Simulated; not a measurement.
Computed results, one entry a study.

```json
{"subject": "AlTlVS4, from a guessed structure to a relaxed one", "lattice_ang": [[1.8503, 1.0683, 13.8856], [-1.8503, 1.0683, 13.8856], [0.0, -2.1366, 13.8856]], "atoms": [["Tl", 0.01, 0.01, 0.01], ["V", 0.2266, 0.2266, 0.2266], ["S", 0.2752, 0.2752, 0.2752], ["S", 0.7192, 0.7192, 0.7192], ["S", 0.8739, 0.8739, 0.8739], ["S", 0.1276, 0.1276, 0.1276], ["Al", 0.7711, 0.7711, 0.7711]], "method": "DFT, PBEsol, plane-wave PAW, files of the set soft_1, scalar-relativistic, ferromagnetic start, cell and ions relaxed at zero pressure; PAW set soft_1 (and 1 further level or step)", "program": "unnamed code", "settings_of_one_run": "cutoff 420 eV, 8×8×8 k-mesh, Fermi-Dirac occupations, smearing width 0.05 eV, collinear spin, PAW set soft 1, starting moments 0 2 0 0 0 0 0 μB", "cost": "2 runs, 8.2 min in all on 4 threads of Arm Neoverse V1, shared host (the runs of this entry)", "notes": "The run is spin-polarised, with a total moment of 0.65 μB a cell (absolute 0.96). Bands cross the Fermi level, so it is a metal or semimetal at this level. Spin-orbit coupling is left out, which can matter for elements this heavy.", "results": {"space_group_relaxed": "R3m", "conventional_cell": "a = 3.701, b = 3.701, c = 41.657 Å; α = 90.0°, β = 90.0°, γ = 120.0°", "volume_per_atom": "23.53 Å³ (guess 24.54)", "total_moment": "0.65 μB in the cell of 7 atoms"}}
```

[Logs are printed without paths, hosts, clocks, repeated set-up lines and the standing remarks that a program may print on its own settings, such as how far it seeks lower states.]

[Hosts, paths, dates, database ids (printed as entryN), source tags and the programs' standing remarks are cut or masked in the printed files.]
